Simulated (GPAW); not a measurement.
Computed results, one entry a study.

```
! title: Geometry or basis: what sets the conductance of CN in line between two Ti chains
! method: GPAW LCAO, PAW setups; Landauer transmission from Green's functions with principal layers (ASE), zero bias (and 2 further levels or steps)
! program: GPAW 26.7.0
! settings of one run: DZP basis, PBE, grid spacing 0.18 Å, smearing width 0.1 eV, energies (-2, 2, 0.025) eV, broadening 0.0001 eV, 1×1×2 SCF mesh, 10 k-points along the leads, period 11.5 Å, temperature 300 K, bias (0.1, 0.2, 0.5, 1, 1.5, 2) V
! cost: 6 runs, 2.5 h in all on 1 thread of Intel Xeon Platinum 8488C (Sapphire Rapids), shared host (the runs of this entry)
! notes: The leads kept an estimated spacing and the cell its length, so the junction may be under some tension or compression. The geometry comes from the orbital basis, which tends to overbind, and kept the symmetry of the start, so a structure of lower symmetry may lie lower. The run had no spin polarisation, so a magnetic state, which chains and small molecules with open shells often have, wasn’t tested. The currents use the zero-bias T(E) throughout, which holds only while the bias is small against the distance to the nearest feature.
! conductance: 0.241 G₀
! transmission at the Fermi level, mean of the spins: 0.242
CELL_PARAMETERS angstrom
9.00000 0.00000 0.00000
0.00000 9.00000 0.00000
0.00000 0.00000 39.05410
ATOMIC_POSITIONS crystal
Ti 0.50000 0.50000 0.02945
Ti 0.50000 0.50000 0.08834
Ti 0.50000 0.50000 0.14723
Ti 0.50000 0.50000 0.20612
Ti 0.50000 0.50000 0.26502
Ti 0.50000 0.50000 0.32391
Ti 0.50000 0.50000 0.38280
Ti 0.50000 0.50000 0.43319
C 0.50000 0.50000 0.48524
N 0.50000 0.50000 0.51595
Ti 0.50000 0.50000 0.56666
Ti 0.50000 0.50000 0.61720
Ti 0.50000 0.50000 0.67609
Ti 0.50000 0.50000 0.73498
Ti 0.50000 0.50000 0.79388
Ti 0.50000 0.50000 0.85277
Ti 0.50000 0.50000 0.91166
Ti 0.50000 0.50000 0.97055
```

[Logs are printed without paths, hosts, clocks, repeated set-up lines and the standing remarks that a program may print on its own settings, such as how far it seeks lower states.]

[Hosts, paths, dates, database ids (printed as entryN), source tags and the programs' standing remarks are cut or masked in the printed files.]
